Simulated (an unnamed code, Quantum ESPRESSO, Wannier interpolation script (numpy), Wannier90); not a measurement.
# free-standing square Fe monolayer, spacing 2.394 A: intrinsic Hall effects, part 3 of 3

How large a transverse current does the Berry curvature of free-standing square Fe monolayer, spacing 2.394 A drive, and how does it follow the filling?

Quantum ESPRESSO and Wannier90; PBE, plane waves, spinors with spin–orbit coupling; Wannier interpolation.

So far. Step 2 (Self-consistent run): The run ends ferromagnetic, in the typed pattern.

## (9) Sums over the zone

Level of this step: Wannier interpolation of PBE plane-wave DFT on spinors with spin-orbit coupling, PseudoDojo norm-conserving fully relativistic potentials; rigid bands, intrinsic parts; majority spin along the axis (Wannier interpolation script (numpy)).

The Berry curvature peaks sharply where spin–orbit coupling splits states near the Fermi energy, so the sum is repeated on finer meshes, and a temperature smooths the occupation step.

A script takes Wannier90's subspace and gauge as they are, with no iterations of its own, and reads the exact spin matrices. Pairs of states closer than 0.02 eV are damped in the spin and orbital sums (the key broadening serves the optics alone). Meshes are rounded to multiples of the Wannier mesh, and the results are averaged over the point group, which imposes its zeros and equalities. The cell holds 14.0 Å along the normal, vacuum included. Logs give S/cm of that cell; tables and results give the sheet's conductance, and components with a current or field along the normal have no meaning. The axis is that of the majority spin, which the programs print as a positive magnetization.

The input, berry.in:

```
seed = w
model = wannier90
reduce_mesh = true
fermi_energy = -0.99885
temperature = 200
threads = 2
electrons = 8
moments = -0.000 0.000 2.782
meshes = 66 66 1  144 144 1  216 216 1
outer_window = -6.9 27.49
frozen_window = -6.9 2.0
broadening = 0.05
plane = -0.5 -0.5 -0.0  1 0 0  0 1 0
plane_points = 61
node_window = 0.2
node_mesh = 14
```

Run with:

```sh
$ python berry.py berry.in
```

What it wrote:

```text
Wannier interpolation of Berry-phase quantities

 bands 81, functions 18, k-points 36 (6 6 1), neighbours 6
 states in the outer window: 48 to 80; frozen: 9 to 14
 subspace: Omega_I = 16.2974 A^2 [...]; least singular value of the projections 2.72e-03; [...]; share on the trial orbitals 0.9555
 total spread 26.5618 A^2
   n      centre (A)                     spread (A^2)
   1    0.0000    0.0000    7.0000     1.9777
   2    0.0000    0.0000    7.0000     2.1670
   3    0.0000    0.0000    7.0000     2.6622
   4    0.0000    0.0000    7.0000     2.6691
   5    0.0000    0.0000    7.0000     2.4496
   6    0.0002    0.0000    7.0000     3.0885
[...]
sums are averaged over 16 operations of the point group (8 with time reversal)
 Fermi level of the model for 8 electrons at 200 K: -1.0369 eV (-38 meV from the typed one)
 model ready after 1 s

 anomalous Hall conductivity at the Fermi level (S/cm)
   mesh            T = 0: yz          zx          xy    |  T: yz          zx          xy       seconds   points summed
   66   66    1          0.0         0.0      -279.6  |         0.0         0.0      -257.8       1.2      4356
  144  144    1          0.0         0.0      -278.5  |         0.0         0.0      -255.8       0.9      3276
  216  216    1          0.0         0.0      -275.8  |         0.0         0.0      -255.8       1.8      6840
 mesh 66 66 1: spin Hall z:xy x:yz y:zx     -61.2      -1.3      22.6; orbital     529.7    -235.8     -12.3; Nernst   0.000   0.000  -0.005
 mesh 144 144 1: spin Hall z:xy x:yz y:zx     -61.0      -1.3      22.4; orbital     529.8    -236.2     -12.3; Nernst   0.000   0.000   0.002
 mesh 216 216 1: spin Hall z:xy x:yz y:zx     -61.0      -1.3      22.4; orbital     529.8    -236.0     -12.3; Nernst   0.000   0.000   0.011
 largest part removed by the averaging on the shifted mesh 66 66 1 (noise of model and mesh): ahc 0, shc 1, ohc 0

 at the Fermi level, T = 200 K: states below 8.000, density of states 1.507 /eV a cell
 anomalous Nernst conductivity yz zx xy (A/(m K)):     0.000     0.000     0.011
 plasma energies xx yy zz (eV):    3.982    3.982    0.000
 spin moment of the model (muB):    0.000    0.000    2.885
 orbital moment about the atoms (muB):   0.0000   0.0000   0.0836
 spin Hall conductivity ((hbar/e) S/cm); rows current, columns field
   x         0.0        0.0        0.0
             0.0        0.0       -1.3
             0.0      -22.4        0.0
   y         0.0        0.0        1.3
             0.0        0.0        0.0
            22.4        0.0        0.0
   z         0.0      -61.0        0.0
            61.0        0.0        0.0
             0.0        0.0        0.0
 orbital (atom-centred) Hall conductivity ((hbar/e) S/cm); rows current, columns field
   x         0.0        0.0        0.0
             0.0        0.0     -236.0
             0.0       12.3        0.0
   y         0.0        0.0      236.0
             0.0        0.0        0.0
           -12.3        0.0        0.0
   z         0.0      529.8        0.0
          -529.8        0.0        0.0
             0.0        0.0        0.0
[...]
curvature map on 61 x 61 points: largest |Omega| x y z (A^2)        0.0        0.0       84.7

 touching points of neighbouring bands within 0.2 eV: 7 found (0 s; the search isn't exhaustive)
    k (fractional)              lower band  E-EF (eV)  Chern number
  -0.1341   0.0265   0.0000        9       0.067 line or unresolved
   0.0266  -0.1341   0.0000        9       0.067 line or unresolved
   0.1496  -0.3463   0.0000        8      -0.180 line or unresolved
  -0.3463   0.1498   0.0000        8      -0.180 line or unresolved
   0.1334   0.0305   0.0000        9       0.068 line or unresolved
   0.0302   0.1335   0.0000        9       0.068 line or unresolved
   0.0989   0.0995   0.0000        9       0.091 line or unresolved

 done after 6 s
```

It took 6.3 s on 2 threads of Arm Neoverse V2, shared host; peak memory 0.16 GiB; 11 s of CPU time.

Counting electrons on the dense mesh moves the Fermi energy by -38 meV from the typed one; the mesh and smearing of the self-consistent run and the miss of the model all enter. All sums of the script use the moved value.

The model follows the run's bands within 1.5 eV of the Fermi energy to 38 meV r.m.s. and 261 meV at worst, inside the 50 and 400 meV that were set as limits.

On the meshes from coarse to fine the Hall conductance at 200 K reads -0.931, -0.925 and -0.924 e²/h. The last step changes it by under 1 %, so at the Fermi energy the sum has settled for this model.

On the meshes from coarse to fine the spin Hall component z:xy at 200 K reads -0.221, -0.220 and -0.220 (hbar/e) e²/h. The last step changes it by under 1 %, so at the Fermi energy the sum has settled for this model.

T = 200 K, mesh [216, 216, 1]. Anomalous Hall conductivity, xy against shift of the Fermi energy, zero at the neutral filling:

```csv
shift of the Fermi energy (eV),"anomalous Hall conductivity, xy (e²/h)"
-1.50,-1.51
-1.40,-1.04
-1.30,-0.531
-1.20,-0.219
-1.10,-0.201
-1.00,-0.197
-0.90,-0.086
-0.80,-0.133
-0.65,-0.688
-0.55,-1.77
-0.45,-0.568
-0.35,-0.508
-0.25,-0.829
-0.15,-1.23
-0.05,-0.824
0.00,-0.924
0.05,-0.73
0.15,-0.244
0.25,-0.178
0.35,-0.149
0.45,-0.069
0.55,-0.046
0.65,-0.068
0.80,-0.074
0.90,-0.075
1.00,-0.076
1.10,-0.076
1.20,-0.068
1.30,-0.095
1.40,-0.117
1.50,-0.169
```

T = 200 K, mesh [216, 216, 1]. Table of spin Hall conductivity, z:xy by shift of the Fermi energy, zero at the neutral filling:

```csv
shift of the Fermi energy (eV),"spin Hall conductivity, z:xy ((hbar/e) e²/h)"
-1.50,0.679
-1.40,0.416
-1.30,0.145
-1.20,0.038
-1.10,0.014
-1.00,-0.01
-0.90,-0.083
-0.80,-0.129
-0.65,-0.306
-0.55,-0.789
-0.45,-0.219
-0.35,-0.121
-0.25,-0.109
-0.15,-0.408
-0.05,-0.24
0.00,-0.22
0.05,-0.175
0.15,-0.084
0.25,-0.062
0.35,-0.051
0.45,-0.073
0.55,-0.075
0.65,-0.049
0.80,-0.034
0.90,-0.03
1.00,-0.029
1.10,-0.029
1.20,-0.025
1.30,-0.036
1.40,-0.046
1.50,-0.067
```

Sign(Ω) log10(1 + |Ω|/Å²), Ω along z of the filled states over k along [1.0, 0.0, 0.0] and k along [0.0, 1.0, 0.0].

Ten even steps from '_' (-0.04) to '@' (1.29), each cell a mean:
```
______**--..____________________________________..--**______
____==@@--..______________........______________..--@@==____
++##@@##--........______....::::....______........--##@@##++
::::::----::....::....________________....::....::----::::::
____......::::......____________________......::::......____
____..............________________________..............____
______..........____________________________..........______
________....____________________________________....________
____________________________________________________________
____....____________________________________________....____
__....::..________________________________________..::....__
__....::..________________________________________..::....__
____....____________________________________________....____
____________________________________________________________
________....____________________________________....________
______..........____________________________..........______
____..............________________________..............____
____......::::......____________________......::::......____
::::::----::....::....________________....::....::----::::::
++##@@##--........______....::::....______........--##@@##++
____==@@--..______________........______________..--@@==____
______**--..____________________________________..--**______
```
Columns: k along [1.0, 0.0, 0.0] from -0.5 to 0.5; rows upwards: k along [0.0, 1.0, 0.0] from -0.5 to 0.5.

## (10) By hand

The log gives -255.8 S/cm for a cell 14.00 Å high. A sheet's conductance is that value times the height: -255.8 S/cm × 14.00×10⁻⁸ cm = -3.581×10⁻⁵ S. One quantum is e²/h = 3.874×10⁻⁵ S, so the sheet carries -0.924 e²/h, whatever the vacuum.

## (11) What came out

* state: ferromagnetic
* anomalous Hall conductivity at 200 K, σ_xy: -0.924 e²/h
* anomalous Nernst conductivity at 200 K: 0.015 nA/K, in doubt
* spin Hall conductivity z:xy (spin:current,field) at 200 K: -0.22 (hbar/e) e²/h
* Wannier functions: 18, miss along the path 38 meV r.m.s. near the Fermi energy

What this shows: At 200 K the intrinsic Hall conductivity of the sheet is -0.924 e²/h. The spin Hall conductivity z:xy is -0.22 (hbar/e) e²/h. In doubt: the Nernst value (on a common mesh the model from a second program gives -0.955 against 0.0151 for one component). A shift of the Fermi energy by ±0.1 eV moves the largest component between -1.01 and -0.382 e²/h, so doping, disorder or another functional can change it much. The curvature on the map reaches about 85 Å². In the results only the spin Hall component with the spin along the moments is given; where spin–orbit splittings are small, it also hangs on the damping of close pairs (0.02 eV here). Only the intrinsic part is computed; wherever there are carriers, scattering adds side-jump and skew parts of either sign. The typed magnetic state was kept; it was not shown to be the lowest, and a real sample may order otherwise. The atoms were not relaxed.

[Logs and program files are shortened in this print: banners, set-up blocks, solver, clock and traceback lines can be left out without a mark of their own.]

[Logs are printed without paths, hosts, clocks, repeated set-up lines and the standing remarks that a program may print on its own settings, such as how far it seeks lower states.]

[Hosts, paths, dates, database ids (printed as entryN), source tags and the programs' standing remarks are cut or masked in the printed files.]

[Where a cell is said to come from a database of computed structures, the database is the Materials Project.]

[Lattice constants of own cells that a recipe calls measured were typed without a cited source.]

[This study's Quantum ESPRESSO runs used version 7.5.]
